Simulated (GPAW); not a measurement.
# A GW chain in GPAW: ZrSe2 (2H monolayer)

How does a plane-wave GW calculation on ZrSe2 (2H monolayer) run from the first input to the gap?

Method: LDA and many-body steps on it, plane waves, in GPAW 26.7.0.

Report form: the programs' logs are mostly left out.

### 1. The starting structure

The cell holds 3 atoms: 1 Zr and 2 Se. Cell: a = 3.860 Å, b = 3.860 Å, c = 14.800 Å, α = 90.0°, β = 90.0°, γ = 120.0°. Vacuum lies along c.

As a file:

```cif
data_structure
_symmetry_space_group_name_H-M 'P 1'
_symmetry_Int_Tables_number 1
_cell_length_a 3.8595
_cell_length_b 3.8595
_cell_length_c 14.8000
_cell_angle_alpha 90.000
_cell_angle_beta 90.000
_cell_angle_gamma 120.000
_cell_volume 190.93
loop_
_atom_site_label
_atom_site_type_symbol
_atom_site_fract_x
_atom_site_fract_y
_atom_site_fract_z
_atom_site_occupancy
Zr1 Zr 0.33333 0.66667 0.50000 1
Se2 Se 0.66667 0.33333 0.62731 1
Se3 Se 0.66667 0.33333 0.37269 1
```

The start is a generated structure, not a measured one.

### 2. Relaxation

This step: GPAW 26.7.0; DFT, LDA, plane waves, PAW.

Gaps follow bond lengths, so the structure is brought to rest first.

The input, run.py:

```python
import json
import numpy as np
from gpaw.mpi import world
from ase import Atoms
from ase.constraints import FixSymmetry
from ase.filters import FrechetCellFilter
from ase.optimize import BFGS
from gpaw import GPAW, PW, FermiDirac

atoms = Atoms(['Zr', 'Se', 'Se'],
    cell=[[3.8595477800, 0.0000000000, 0.0000000000],
      [-1.9297738900, 3.3424664246, 0.0000000000],
      [0.0000000000, 0.0000000000, 14.8000000000]],
    scaled_positions=[[0.3333333333, 0.6666666667, 0.5000000000],
      [0.6666666667, 0.3333333333, 0.6273100460],
      [0.6666666667, 0.3333333333, 0.3726899540]],
    pbc=(True, True, False))
atoms.set_constraint(FixSymmetry(atoms))
atoms.calc = GPAW(mode=PW(550),
    xc='LDA',
    kpts={'size': (9, 9, 1), 'gamma': True},
    occupations=FermiDirac(0.02),
    convergence={'density': 1e-5},
    txt='relax.txt')
steps = []
opt = BFGS(FrechetCellFilter(atoms, mask=[1, 1, 0, 0, 0, 1]), logfile='bfgs.log')
opt.attach(lambda: steps.append([atoms.get_potential_energy(), atoms.cell[:], atoms.positions.copy(), atoms.get_forces()]))
converged = opt.run(fmax=0.03, steps=50)
res = {'converged': bool(converged), 'steps': steps, 'cell': atoms.cell[:], 'frac': atoms.get_scaled_positions()}

if world.rank == 0:
    with open('result.json', 'w') as f:
        json.dump(res, f, default=lambda x: x.tolist())
```

Command:

```console
mpirun -n 8 gpaw python run.py
```

It took 57 s on 8 MPI ranks of Intel Xeon 6975P-C (Granite Rapids), shared host; peak memory 1.7 GiB; 6.9 min of CPU time.

The steps of the relaxation:

```tsv
step	energy less that of the first step (eV)	largest force (eV/Å)
1	0.0000	2.6353
2	-0.3141	2.3286
3	-1.1218	0.3217
4	-1.1269	0.0035
5	-1.1277	0.0660
6	-1.1282	0.0855
7	-1.1289	0.0696
8	-1.1292	0.0283
```

The atoms that moved most (Å):

```tsv
atom	dx	dy	dz	length
Se2	0.000	0.000	-0.214	0.214
Se3	0.000	0.000	0.214	0.214
```

The relaxed structure:

```xyz
3
Lattice="3.6056 0.0000 0.0000 -1.8028 3.1226 0.0000 0.0000 0.0000 14.8000" Properties=species:S:1:pos:R:3
Zr    0.0000    2.0817    7.4000
Se    1.8028    1.0409    9.0697
Se    1.8028    1.0409    5.7303
```

### 3. Ground state

The ground-state density comes first.

The input, run.py:

```python
import json
import numpy as np
from gpaw.mpi import world
from ase import Atoms
from gpaw import GPAW, PW, FermiDirac

atoms = Atoms(['Zr', 'Se', 'Se'],
    cell=[[3.6056440896, 0.0000000000, 0.0000000000],
      [-1.8028220448, 3.1225793786, 0.0000000000],
      [0.0000000000, 0.0000000000, 14.8000000000]],
    scaled_positions=[[0.3333333333, 0.6666666667, 0.5000000000],
      [0.6666666667, 0.3333333333, 0.6128197964],
      [0.6666666667, 0.3333333333, 0.3871802036]],
    pbc=(True, True, False))
calc = GPAW(mode=PW(450),
    xc='LDA',
    kpts={'size': (12, 12, 1), 'gamma': True},
    occupations=FermiDirac(0.001),
    nbands=-7,
    convergence={'density': 1e-6, 'bands': -3},
    maxiter=100,
    txt='gs.txt')
atoms.calc = calc
res = {'energy': atoms.get_potential_energy()}
kpts = calc.get_ibz_k_points()
res['kpts'] = kpts
res['eigenvalues'] = [calc.get_eigenvalues(kpt=k) for k in range(len(kpts))]
res['n_electrons'] = calc.get_number_of_electrons()
calc.write('gs.gpw')

if world.rank == 0:
    with open('result.json', 'w') as f:
        json.dump(res, f, default=lambda x: x.tolist())
```

Command:

```console
mpirun -n 8 gpaw python run.py
```

The job ended after 14 s (8 MPI ranks; peak memory 1.3 GiB).

Numbers from this step:

```
total energy               : -19.95 eV
gap                        : 0.6834 eV
k of the valence top       : 0.1667, -0.0833, 0
k of the conduction bottom : 0.4167, 0, 0
least direct gap           : 0.9935 eV
```

The gap is indirect, with the least direct gap 0.31 eV higher.

### 4. Bands along the symmetry lines

The cheap functional maps the bands first; the places of the edges decide which points the dearer methods must see.

The input, run.py:

```python
import json
import numpy as np
from gpaw.mpi import world
from gpaw import GPAW

path = [[0.000000, 0.000000, 0.000000],
    [0.062500, 0.000000, 0.000000],
    [0.125000, 0.000000, 0.000000],
    [0.187500, 0.000000, 0.000000],
    [0.250000, 0.000000, 0.000000],
    [0.312500, 0.000000, 0.000000],
    [0.375000, 0.000000, 0.000000],
    [0.437500, 0.000000, 0.000000],
    [0.500000, 0.000000, 0.000000],
    [0.479167, 0.041667, 0.000000],
    [0.458333, 0.083333, 0.000000],
    [0.437500, 0.125000, 0.000000],
    [0.416667, 0.166667, 0.000000],
    [0.395833, 0.208333, 0.000000],
    [0.375000, 0.250000, 0.000000],
    [0.354167, 0.291667, 0.000000],
    [0.333333, 0.333333, 0.000000],
    [0.291667, 0.291667, 0.000000],
    [0.250000, 0.250000, 0.000000],
    [0.208333, 0.208333, 0.000000],
    [0.166667, 0.166667, 0.000000],
    [0.125000, 0.125000, 0.000000],
    [0.083333, 0.083333, 0.000000],
    [0.041667, 0.041667, 0.000000],
    [0.000000, 0.000000, 0.000000]]
calc = GPAW('gs.gpw').fixed_density(kpts=path,
    symmetry='off',
    nbands=22,
    convergence={'bands': 18},
    txt='bands.txt')
res = {}
kpts = calc.get_ibz_k_points()
res['kpts'] = kpts
res['eigenvalues'] = [calc.get_eigenvalues(kpt=k) for k in range(len(kpts))]
res['n_electrons'] = calc.get_number_of_electrons()

if world.rank == 0:
    with open('result.json', 'w') as f:
        json.dump(res, f, default=lambda x: x.tolist())
```

Command:

```console
mpirun -n 8 gpaw python run.py
```

The job ended after 14 s (8 MPI ranks; peak memory 1.4 GiB; 92 s of CPU time).

This step gave:

* gap: 0.6552 eV
* k of the valence top: 0.125, 0.125, 0
* k of the conduction bottom: 0.375, 0, 0
* least direct gap: 0.9935 eV

The gap is 0.655 eV, −0.028 eV from the run before at this level.

The electronic bands at the labelled points (eV, zero at the top of the highest filled band):

```tsv
point	band 9	band 10	band 11	band 12	band 13	band 14	band 15	band 16
Γ	-1.21	-0.52	-0.23	-0.23	1.92	3.77	3.77	3.89
halfway	-1.99	-1.06	-0.72	-0.26	1.01	3.58	3.61	3.89
M	-2.54	-1.64	-0.50	-0.31	0.74	3.80	4.13	4.60
halfway	-2.48	-1.68	-1.37	-0.54	1.10	3.51	4.37	4.87
K	-2.64	-2.32	-1.60	-0.69	1.49	2.94	4.67	4.81
halfway	-2.15	-1.56	-0.92	-0.07	0.92	3.34	3.83	3.86
Γ	-1.21	-0.52	-0.23	-0.23	1.92	3.77	3.77	3.89
```

### 5. Empty states on the mesh, 9×9×1 mesh, 280 bands

The sums over transitions need many empty states on a uniform mesh; this step solves for them.

The input, run.py:

```python
import json
import numpy as np
from gpaw.mpi import world
from gpaw import GPAW

calc = GPAW('gs.gpw').fixed_density(kpts={'size': (9, 9, 1), 'gamma': True},
    parallel={'domain': 1, 'band': 1},
    txt='nscf.txt')
calc.diagonalize_full_hamiltonian(nbands=280)
calc.write('full.gpw', mode='all')
res = {}
kpts = calc.get_ibz_k_points()
res['kpts'] = kpts
res['eigenvalues'] = [calc.get_eigenvalues(kpt=k) for k in range(len(kpts))]
res['n_electrons'] = calc.get_number_of_electrons()

if world.rank == 0:
    with open('result.json', 'w') as f:
        json.dump(res, f, default=lambda x: x.tolist())
```

Command:

```console
mpirun -n 8 gpaw python run.py
```

The job ended after 86 s (8 MPI ranks; peak memory 7.9 GiB).

This step gave:

| Quantity | Value |
| --- | --- |
| gap | 0.6892 eV |
| k of the valence top | 0.2222, -0.1111, 0 |
| k of the conduction bottom | 0.3333, 0, 0 |
| least direct gap | 1.030 eV |
| k points computed | 12 |
| lowest point of the top converged band, above the valence top | 76.6134 eV |

On this mesh the gap is 0.689 eV.

### 6. Screening and self-energy, 9×9×1 mesh, 125 bands, screening to 48 eV

G0W0 replaces the xc potential by the self-energy, built once from these orbitals. Only a window of levels is corrected, while the sums run over the empty bands that the input names.

This step: G0W0 on LDA, plane waves, PAW.

The input, run.py:

```python
import json
import numpy as np
from gpaw.mpi import world
from gpaw.response.g0w0 import G0W0

gw = G0W0('full.gpw',
    filename='gw',
    kpts=[0, 2, 4, 5],
    bands=(10, 14),
    ecut=48,
    nbands=125,
    truncation='2D',
    integrate_gamma='sphere',
    q0_correction=True,
    frequencies={'type': 'nonlinear', 'domega0': 0.15, 'omega2': 15.0},
    eta=0.1,
    nblocksmax=True)
gw.calculate()
res = {mode: {k: v for k, v in r.items() if k != 'sigma_eskwn'}
       for mode, r in gw.all_results.items()}

if world.rank == 0:
    with open('result.json', 'w') as f:
        json.dump(res, f, default=lambda x: x.tolist())
```

Command:

```console
mpirun -n 8 gpaw python run.py
```

The job ended after 2.6 min (8 MPI ranks; peak memory 3.2 GiB; 20 min of CPU time).

Numbers from this step:

```
G0W0 gap on the mesh                         : 1.871 eV
least direct G0W0 gap on the computed points : 2.293 eV
Z at the valence top                         : 0.7067
Z at the conduction bottom                   : 0.7132
starting gap on the mesh                     : 0.6892 eV
k of the valence top                         : 0, 0, 0
k of the conduction bottom                   : 0.3333, 0, 0
```

The gap on the mesh goes from 0.69 eV to 1.87 eV, a correction of +1.18 eV.

Limits: finite bands, cutoff and mesh; no spin-orbit coupling. v1 is the top filled band, c1 the lowest empty one. Levels before and after the correction, in eV, zero at the valence-band top of each column:

```tsv
	conduction bottom	valence top
Kohn-Sham	0.69	0.00
G0W0	1.87	0.00
```

```tsv
	level	energy (eV)
Kohn-Sham	Γ v2-v1	-0.231
Kohn-Sham	Γ c1	1.917
Kohn-Sham	Γ c2	3.767
Kohn-Sham	(0.333 0 0) v2	-0.508
Kohn-Sham	(0.333 0 0) v1	-0.411
Kohn-Sham	(0.333 0 0) c1	0.689
Kohn-Sham	(0.333 0 0) c2	3.596
G0W0	Γ v2-v1	0.000
G0W0	Γ c1	3.155
G0W0	Γ c2	5.178
G0W0	(0.333 0 0) v2	-0.422
G0W0	(0.333 0 0) v1	-0.459
G0W0	(0.333 0 0) c1	1.871
G0W0	(0.333 0 0) c2	5.137
```

### 7. Where the time went

Times are wall times on 8 MPI ranks of Intel Xeon 6975P-C (Granite Rapids), shared host, good to a factor of about two.

```tsv
step	time	share	memory (GiB)
relaxation	57 s	18 %	1.7
ground state	14 s	4 %	1.3
bands along the symmetry lines	14 s	4 %	1.4
empty states on the mesh	86 s	27 %	7.9
screening and self-energy	2.6 min	47 %	3.2
```

### 8. Results

* LDA gap: 0.66 eV, indirect
* G0W0 gap on the mesh: 1.87 eV
* G0W0 gap over the zone (rigid shift): 1.84 eV
* GW settings: 9×9×1 mesh, 125 bands, screening to 48 eV, full frequency, Hilbert transform
* known limits: not at the basis limit; no spin-orbit coupling

**Reading.** G0W0 moves the gap on the mesh from 0.69 eV to 1.87 eV (+1.18 eV), with Z of 0.71 and 0.71 at the edges. The mesh misses the band edges by 0.03 eV in all; a rigid shift gives 1.84 eV for the zone. The dearest step here is «screening and self-energy». Bands and cutoff are finite, so the gap is not at the basis limit. The miss can reach some tenths of an eV and take either sign; the mesh is an error of its own. These stock PAW sets were not made for GW; the filled d or f shell of Se lies in the frozen core, which bears on start and correction. The many-body steps are scalar-relativistic: spin-orbit coupling is not in them.

[Paths, hosts, dates, memory and timing lines, banners, echoed tables and standing remarks are left out of the program output.]

[Logs are printed without paths, hosts, clocks, repeated set-up lines and the standing remarks that a program may print on its own settings, such as how far it seeks lower states.]

[Runs of the session that timed out or met a known fault of the program may be left out.]

[Hosts, paths, dates, database ids (printed as entryN), source tags and the programs' standing remarks are cut or masked in the printed files.]
